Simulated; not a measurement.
# Simulated STM of Mo(211), part 2 of 3

Wanted: filled- and empty-state images of Mo(211).

Plane-wave DFT, PBE-D3(BJ), built-in PAW (the session's first sound run).

So far, work function, upper face (eV): step 2 (relaxing the slab) 4.08.

## Step 3: Band densities for the images

This step: plane-wave DFT, PBE-D3(BJ), built-in PAW; Tersoff-Hamann images.

In the Tersoff-Hamann model the current follows the density of the states between the Fermi level and the bias, at the tip's place. That density is a faint tail, so the mesh is dense, empty bands are added and converged tightly, and narrow windows give the spectrum.

File input.yaml:

```yaml
crystal:
  lattice:
    - [2.72798002, 0.0, 0.0]
    - [0.0, 4.45477272, 0.0]
    - [0.0, 0.0, 24.7158926898]
  atoms:
    - { symbol: Mo, position: [0.0, 0.5, 0.3439082742] }
    - { symbol: Mo, position: [0.33333333, 0.0, 0.3959388495] }
    - { symbol: Mo, position: [0.6902076096, 0.5, 0.4429736967] }
    - { symbol: Mo, position: [0.0100514891, 0.0, 0.4972085209] }
    - { symbol: Mo, position: [0.3343446026, 0.5, 0.5488208741] }
    - { symbol: Mo, position: [0.6878479072, 0.0, 0.6008332805] }
    - { symbol: Mo, position: [0.0354652884, 0.5, 0.6445126223] }
kpoints:
  mp_grid: { grid: [22, 14, 1] }
hamiltonian:
  xc: pbe
  dispersion: d3bj
scf:
  occupations: { method: fermi_dirac, width: 0.05 }
  convergence: { dr2_threshold: 1.0e-09 }
  n_extra_bands: 17
efield:
  axis: 3
  dipole_correction: true
  ramp_position: 0.97
  ramp_width: 0.06
output:
  band_densities:
    - { e_range: [-0.2, 0] }
    - { e_range: [-0.7, 0] }
    - { e_range: [-1.5, 0] }
    - { e_range: [0, 0.2] }
    - { e_range: [0, 0.7] }
    - { e_range: [0, 1.5] }
    - { e_range: [-2.0, -1.8] }
    - { e_range: [-1.8, -1.6] }
    - { e_range: [-1.6, -1.4] }
    - { e_range: [-1.4, -1.2] }
    - { e_range: [-1.2, -1.0] }
    - { e_range: [-1.0, -0.8] }
    - { e_range: [-0.8, -0.6] }
    - { e_range: [-0.6, -0.4] }
    - { e_range: [-0.4, -0.2] }
    - { e_range: [0.2, 0.4] }
    - { e_range: [0.4, 0.6] }
    - { e_range: [0.6, 0.8] }
    - { e_range: [0.8, 1.0] }
    - { e_range: [1.0, 1.2] }
    - { e_range: [1.2, 1.4] }
    - { e_range: [1.4, 1.6] }
    - { e_range: [1.6, 1.8] }
    - { e_range: [1.8, 2.0] }
  band_residual_tolerance: 0.0001
  dos: { projected: true, e_range: [-5, 4] }
  write_potential: true
  write_density: true
  volumetric_format: npy
```

Launch:

```
$ dft run input.yaml --threads 2 --pin off --max-ram 3072MiB --backend cpu --events-out ev --progress --plain --runs-dir out
```

Numbers of over 12 decimals in the logs are rounded to 6 here.

Output:

```text
[...]
Crystal: 7 atoms, lattice volume = 300.361 Å³
Basis set: ecut = 420 eV, 5929 PW (Γ)
Bands: 66, of which v1, the nominal top of the filled ones, is band 49 counted from 1 (48 counted from 0)
Symmetry: 2 space group operations
[...]
k-points: 96 of 308 (time reversal used)
[...]
SCF iter   1: F=—  HF=-34691.243769 eV  |F-HF|=—  |Δ(HF+E_count)|=         —  Δρ=4.29e-3  dr2=2.81e-1  ethr=1.77e-3  p=-0.002 e·Å  D=-9.34e-4 V/Å  ΔV_dip=0.02 eV  dr2_dipole=6.02e-2  V_vac-E_F(+/−)=3.91/3.89 eV  ⟨swp⟩=8.2  Hψ=28583  notcnv=0  defer=95
[...]
SCF iter  10: F=-34691.238509 eV  HF=-34691.238509 eV  |F-HF|=2.76e-10  |Δ(HF+E_count)|=   3.59e-9  Δρ=2.85e-7  dr2=2.54e-10  ethr=1.02e-12  p=-0.009 e·Å  D=-5.52e-3 V/Å  ΔV_dip=0.14 eV  dr2_dipole=2.79e-11  V_vac-E_F(+/−)=4.05/3.91 eV  ⟨swp⟩=16.0  Hψ=22116  notcnv=0
SCF 1 converged in 10 iterations: F = -34691.238509 eV  dr2 = 2.54e-10
[...]
NSCF: frozen V_eff on 45 k-points
efield: sawtooth ramp at fractional position 0.9700 (kept from the solve that this one continues, or follows in the run), width 0.0600; the density the first Hamiltonian is built on has a dipole p = -0.009 e·Å; the dipole correction subtracts the counter field D = -5.52e-3 V/Å, which shifts the + side's vacuum level by +0.14 eV against the − side's; the planar-averaged density in the ramp window peaks in size at 2.7e-6 e/Å³
[...]
SCF converged after 10 iterations
Free energy (F): -34691.238509 eV
[...]
Internal energy: -34691.189366 eV  (E = F + TS)
E sigma→0 (E₀):  -34691.213937 eV
Entropy (-TS):   -0.049143 eV (-7.020 meV/atom)
Fermi energy:    5.225407 eV
Dipole field:    D = -0.005523 V/Å  (p = -0.009168 e·Å, saw-weighted, corrected)
Work function:   Φ+ = 4.0465 eV   Φ− = 3.9100 eV
[...]
--- Band table (eV; the first three rows and the last of 96) ---
  k-point 0: bands = [... 45 lower, 3.8079, 3.9831, 4.0472, 4.5437, 4.6889, 5.5110, 6.0112, 6.1461, ... 13 higher]
  k-point 1: bands = [... 45 lower, 3.7900, 4.0030, 4.1681, 4.5672, 4.7447, 5.5548, 6.0361, 6.1685, ... 13 higher]
  k-point 2: bands = [... 45 lower, 3.9127, 4.1293, 4.4261, 4.7385, 4.8946, 5.6841, 6.0886, 6.1748, ... 13 higher]
  k-point 95: bands = [... 45 lower, 4.0006, 4.5376, 5.5184, 5.6732, 5.8109, 5.8218, 6.4931, 6.5224, ... 13 higher]
--- Band densities, each state counted as filled ---
  window                                       electrons  max residual (eV)  cut levels
  e_range: [-0.2, 0]                            1.155844             4.2e-6           0
  e_range: [-0.7, 0]                            3.448052             4.2e-6           0
  e_range: [-1.5, 0]                            9.493506             4.2e-6           0
  e_range: [0, 0.2]                             1.285714             4.5e-5           0
  e_range: [0, 0.7]                             5.571429             4.7e-5           0
  e_range: [0, 1.5]                            14.233766             4.7e-5           0
  e_range: [-2, -1.8]                           1.772727             3.7e-6           0
  e_range: [-1.8, -1.6]                         2.227273             3.6e-6           0
  e_range: [-1.6, -1.4]                         1.948052             3.6e-6           0
  e_range: [-1.4, -1.2]                         1.727273             3.7e-6           0
  e_range: [-1.2, -1]                           1.389610             3.4e-6           0
  e_range: [-1, -0.8]                           1.370130             3.4e-6           0
  e_range: [-0.8, -0.6]                         0.831169             3.1e-6           0
  e_range: [-0.6, -0.4]                         1.194805             3.6e-6           0
  e_range: [-0.4, -0.2]                         0.772727             3.1e-6           0
  e_range: [0.2, 0.4]                           1.707792             4.7e-5           0
  e_range: [0.4, 0.6]                           1.590909             4.2e-5           0
  e_range: [0.6, 0.8]                           1.538961             3.3e-5           0
  e_range: [0.8, 1]                             2.110390             3.5e-5           0
  e_range: [1, 1.2]                             2.305195             3.4e-5           0
  e_range: [1.2, 1.4]                           2.097403             3.4e-5           0
  e_range: [1.4, 1.6]                           2.727273             3.5e-5           0
  e_range: [1.6, 1.8]                           2.090909             3.2e-5           0
  e_range: [1.8, 2]                             2.220779             3.0e-5           0
```

Elapsed: 5.8 min, on 2 threads of Arm Neoverse N1, shared host; peak memory 1.9 GiB.

Reading the cycles: dr2 is the Hartree energy of the density residual (eV), the measure of convergence; HF is the Harris–Foulkes estimate of the energy, which meets the free energy F at convergence.

This step gave:

```
energy at zero smearing        : -34691.2139 eV
work function, upper face      : 4.046 eV
work function, lower face      : 3.910 eV
dipole along the normal        : -0.009168 e·Å
decay constant at -0.2 V       : 1.103 Å⁻¹
decay constant at -0.7 V       : 1.099 Å⁻¹
decay constant at -1.5 V       : 1.129 Å⁻¹
decay constant at +0.2 V       : 1.034 Å⁻¹
decay constant at +0.7 V       : 1.011 Å⁻¹
decay constant at +1.5 V       : 0.9363 Å⁻¹
step between the vacuum levels : 0.1365 eV
```

Tip height over the top atom over a1 and a2. Constant current at the density 2.176e-04 e/Å^3, sample bias +0.2 V.

Ten even steps from '0' (2.73 Å) to '9' (3.17 Å), each cell a mean:
```
00000000000000000000
00000001111111111110
11111222222222222222
33333333333333333333
44444444555555544444
65566666666666666666
77777777777777777777
88888888888888888888
88888999999999999988
99999999999999999999
99999999999999999999
99999999999999999999
88889999999999999999
88888888888888888888
77777777777777777777
66666666666666666666
55555555555555555555
33333333344444433333
22222222222222222222
11111111111111111111
00000000000000000000
00000000000000000000
```
Columns: a1 from 0 to 0.95; rows upwards: a2 from 0 to 0.967.

Tip height over the top atom over a1 and a2. Constant current at the density 8.655e-04 e/Å^3, sample bias +0.7 V.

Values in Å, 12 rows by 16 columns, each cell a mean:
```
2.66 2.66 2.66 2.66 2.66 2.66 2.66 2.67 2.67 2.67 2.67 2.67 2.67 2.67 2.66 2.66
2.77 2.77 2.77 2.78 2.78 2.79 2.79 2.79 2.80 2.80 2.80 2.79 2.79 2.78 2.78 2.78
2.93 2.93 2.93 2.94 2.94 2.95 2.95 2.96 2.96 2.96 2.95 2.95 2.94 2.94 2.93 2.93
3.05 3.05 3.05 3.06 3.07 3.07 3.08 3.08 3.08 3.08 3.08 3.07 3.07 3.06 3.06 3.05
3.14 3.14 3.14 3.15 3.15 3.16 3.16 3.17 3.17 3.17 3.16 3.16 3.15 3.15 3.14 3.14
3.18 3.18 3.18 3.19 3.19 3.20 3.20 3.20 3.21 3.20 3.20 3.20 3.19 3.18 3.18 3.18
3.17 3.17 3.17 3.18 3.18 3.19 3.19 3.19 3.20 3.19 3.19 3.19 3.18 3.17 3.17 3.17
3.11 3.11 3.11 3.12 3.13 3.13 3.14 3.14 3.14 3.14 3.14 3.13 3.13 3.12 3.12 3.11
3.00 3.00 3.01 3.01 3.02 3.02 3.03 3.03 3.03 3.03 3.03 3.03 3.02 3.01 3.01 3.00
2.87 2.87 2.87 2.88 2.88 2.89 2.89 2.89 2.90 2.90 2.89 2.89 2.89 2.88 2.88 2.87
2.72 2.72 2.72 2.72 2.72 2.73 2.73 2.73 2.74 2.74 2.74 2.74 2.73 2.73 2.73 2.72
2.63 2.63 2.63 2.63 2.63 2.63 2.63 2.64 2.64 2.64 2.64 2.65 2.64 2.64 2.64 2.64
```
Columns: a1 from 0 to 0.95; rows upwards: a2 from 0 to 0.967.

Tip height over the top atom over a1 and a2. Constant current at the density 4.256e-05 e/Å^3, sample bias +0.7 V.

Ten even steps from '0' (4.35 Å) to '9' (4.61 Å), each cell a mean:
```
00000000000000000000
00000111111111111000
11112222222222222211
33333333333333333333
44444444444444444444
66666666666666666666
77777777777777777777
88888888888888888888
99999999999999999999
99999999999999999999
99999999999999999999
99999999999999999999
99999999999999999999
88888888888888888888
77777777777777777777
66666666666666666666
55555555555555555555
33333333333333333333
22222222222222222222
11111111111111111111
00000000000000000000
00000000000000000000
```
Columns: a1 from 0 to 0.95; rows upwards: a2 from 0 to 0.967.

Tip height over the top atom over a1 and a2. Constant current at the density 6.907e-04 e/Å^3, sample bias -1.5 V.

Ten even steps from '_' (2.80 Å) to '@' (3.15 Å), each cell a mean:
```
____________________............________
______________..........................
..............::::::::::::::::::::::::..
::::::::::::----------------------------
----------==========++++++++++==========
++++++++++++++++******************++++++
**************####################******
################%%%%%%%%%%%%%%%%%%######
%%######%%%%%%%%%%@@@@@@@@@@@@@@%%%%%%%%
%%%%%%%%%%%%%%@@@@@@@@@@@@@@@@@@@@@@%%%%
%%%%%%%%%%%%@@@@@@@@@@@@@@@@@@@@@@@@@@%%
%%%%%%%%%%%%@@@@@@@@@@@@@@@@@@@@@@@@%%%%
%%%%%%%%%%%%%%%%@@@@@@@@@@@@@@@@@@%%%%%%
##############%%%%%%%%%%%%%%%%%%%%%%####
************########################****
++++++++++++++**********************++++
================++++++++++++++++++======
----::::------------============--------
::........::::::::::::--------::::::::::
..________..............................
__________________................______
________________________......__________
```
Columns: a1 from 0 to 0.95; rows upwards: a2 from 0 to 0.967.

Density over a1 and a2. Constant height 4.5 Å over the top atom, sample bias -1.5 V.

Ten even steps from '_' (2.02 × 1e-5 e/Å³) to '@' (2.78 × 1e-5 e/Å³), each cell a mean:
```
________________________________________
__________________..............________
........................................
::::::::::::::::::::--------::::::::::::
------------------==============--------
============++++++++++++++++++++++++====
++++++++********************************
##******############%%%%%%%%############
########%%%%%%%%%%%%@@@@@@@@%%%%%%%%%%%%
%%%%%%%%%%%%%%@@@@@@@@@@@@@@@@@@@@@@%%%%
%%%%%%%%%%@@@@@@@@@@@@@@@@@@@@@@@@@@@@%%
%%%%%%%%%%%%@@@@@@@@@@@@@@@@@@@@@@@@%%%%
%%%%%%%%%%%%%%%%%%@@@@@@@@@@@@%%%%%%%%%%
################%%%%%%%%%%%%%%%%########
******************############**********
++++++++++++++++++++++++++++++++++++++++
------------==========================--
::::::::::::::::------------------::::::
................::::::::::::::::........
______________......................____
________________________________________
________________________________________
```
Columns: a1 from 0 to 0.95; rows upwards: a2 from 0 to 0.967.

Table of local density of states 4 A over the top atom by energy, zero at the Fermi level; values in e/(Å³ eV):

| energy (eV) | mean over the cell | over Mo (atom 7) |
| --- | --- | --- |
| -1.90 | 1.7e-5 | 2.3e-5 |
| -1.70 | 2.1e-5 | 2.4e-5 |
| -1.50 | 1.4e-5 | 1.8e-5 |
| -1.30 | 2.7e-5 | 3.1e-5 |
| -1.10 | 1.8e-5 | 2.1e-5 |
| -0.90 | 4.0e-5 | 5.0e-5 |
| -0.70 | 4.7e-5 | 5.9e-5 |
| -0.50 | 1.0e-4 | 1.2e-4 |
| -0.30 | 5.9e-5 | 6.7e-5 |
| -0.10 | 7.3e-5 | 8.0e-5 |
| 0.10 | 1.4e-4 | 1.7e-4 |
| 0.30 | 2.2e-4 | 2.8e-4 |
| 0.50 | 1.3e-4 | 1.7e-4 |
| 0.70 | 1.5e-4 | 2.0e-4 |
| 0.90 | 2.0e-4 | 2.8e-4 |
| 1.10 | 3.6e-4 | 5.0e-4 |
| 1.30 | 4.2e-4 | 5.7e-4 |
| 1.50 | 3.9e-4 | 5.6e-4 |
| 1.70 | 1.9e-4 | 2.8e-4 |
| 1.90 | 1.9e-4 | 2.6e-4 |

States from 0 to 0.2 eV. Planar mean of the window's density against height over the top atom:

```
height over the top atom (Å)  planar mean of the window's density (e/Å³)
                        1.50                                     0.00351
                        1.75                                     0.00233
                        2.00                                     0.00150
                        2.25                                      9.4e-4
                        2.50                                      5.8e-4
                        2.75                                      3.6e-4
                        3.00                                      2.2e-4
                        3.25                                      1.3e-4
                        3.50                                      8.0e-5
                        3.75                                      4.8e-5
                        4.00                                      2.8e-5
                        4.25                                      1.7e-5
                        4.50                                      1.0e-5
                        4.75                                      5.9e-6
                        5.00                                      3.5e-6
                        5.25                                      2.0e-6
                        5.50                                      1.2e-6
                        5.75                                      7.0e-7
                        6.00                                      4.1e-7
                        6.25                                      2.4e-7
                        6.50                                      1.4e-7
                        6.75                                      8.2e-8
                        7.00                                      4.8e-8
```

Projected DOS per atom over height of the atomic layer and energy from the Fermi level. Layers: Mo Mo Mo Mo Mo Mo Mo from below.

Ten even steps from '_' (0.26 states/eV) to '@' (2.19 states/eV), each cell a mean:
```
**++**%%##**##
++**++******##
%%++##**%%++%%
@@++##++**++##
##++==----++++
**==------++++
**::::::::--++
==::....__::--
==::______::==
++::....__--==
##--::::::==**
@@++==++==++@@
##++--==--==##
##++--====++**
****======++++
++%%**##**%%**
--**%%%%@@**==
..--==--==--..
--++++==++++--
::++##++##++--
__--++++++--..
__::++**++::__
```
Columns: height of the atomic layer (Å) from 8.5 to 15.9 (not evenly spaced); rows upwards: energy from the Fermi level (eV) from -4.97 to 2.24.

Band density in the ca plane at fractional y = 0.500, with atoms of Mo within 0.2 Å of it.

Ten steps, logarithmic in the rise over the least value, from '0' (0.000 Å⁻³) to '9' (0.057 Å⁻³), each cell a mean:
```
00012346899975467765333443358999864321000000
00012356888975578886434443346888865321000000
00012356777655678775434554444578765421000000
00012356776544677764435666544567765421000000
00012356776544456654346777655678765421000000
00012356888864334543357877557898865321000000
00012346899985334443356776457998865321000000
00012346799985345554344555457999864321000000
```
Columns run along c (16.0 Å, from fractional 0.20 to 0.85 of the cell), rows up along a (2.7 Å). Atoms in or near the plane, at fractional coordinates: Mo at (0.34, 0.00), Mo at (0.44, 0.69), Mo at (0.55, 0.33), Mo at (0.64, 0.04).

Band density in the ca plane at fractional y = 0.500, with atoms of Mo within 0.2 Å of it.

Ten steps, logarithmic in the rise over the least value, from '0' (0.00 Å⁻³) to '9' (0.17 Å⁻³), each cell a mean:
```
00012346789986567765334443357998865321000000
00012356788975577775434443346888865421000000
00012356777655577775434554334677765421000000
00012456776544567764335666544567765421000000
00012456776543445654345777545677765421000000
00012457888864334543346777557888765321000000
00012357899974334443346776458998765321000000
00012356899985445544344565458999865321000000
```
Columns run along c (16.0 Å, from fractional 0.20 to 0.85 of the cell), rows up along a (2.7 Å). Atoms in or near the plane, at fractional coordinates: Mo at (0.34, 0.00), Mo at (0.44, 0.69), Mo at (0.55, 0.33), Mo at (0.64, 0.04).

Band density in the ca plane at fractional y = 0.500, with atoms of Mo within 0.2 Å of it.

Values in Å⁻³, 5 rows by 16 columns, each cell a mean:
```
0.00 0.01 0.05 0.28 0.26 0.11 0.12 0.05 0.05 0.03 0.20 0.26 0.05 0.00 0.00 0.00
0.00 0.01 0.05 0.16 0.08 0.11 0.16 0.04 0.07 0.03 0.06 0.14 0.05 0.01 0.00 0.00
0.00 0.01 0.05 0.12 0.04 0.06 0.12 0.04 0.13 0.08 0.05 0.13 0.04 0.01 0.00 0.00
0.00 0.01 0.06 0.23 0.11 0.03 0.05 0.04 0.14 0.11 0.17 0.21 0.04 0.00 0.00 0.00
0.00 0.01 0.07 0.35 0.23 0.04 0.06 0.05 0.08 0.07 0.25 0.29 0.05 0.00 0.00 0.00
```
Columns run along c (16.0 Å, from fractional 0.20 to 0.85 of the cell), rows up along a (2.7 Å). Atoms in or near the plane, at fractional coordinates: Mo at (0.34, 0.00), Mo at (0.44, 0.69), Mo at (0.55, 0.33), Mo at (0.64, 0.04).

By hand: a state at energy E under a flat barrier decays with κ = 0.512 √(barrier in eV) Å⁻¹. For the window at +0.2 V the mean barrier is 4.05 − (+0.10) = 3.95 eV, so κ = 1.02 Å⁻¹ for states at the zone centre; the fit gives 1.03 Å⁻¹. The two agree.

Over the biases and setpoints the corrugation runs from 0.11 to 0.76 Å.

(Part 2 of 3 ends here.)

[Logs are printed without paths, hosts, clocks, repeated set-up lines and the standing remarks that a program may print on its own settings, such as how far it seeks lower states.]

[Hosts, paths, dates, database ids (printed as entryN), source tags and the programs' standing remarks are cut or masked in the printed files.]
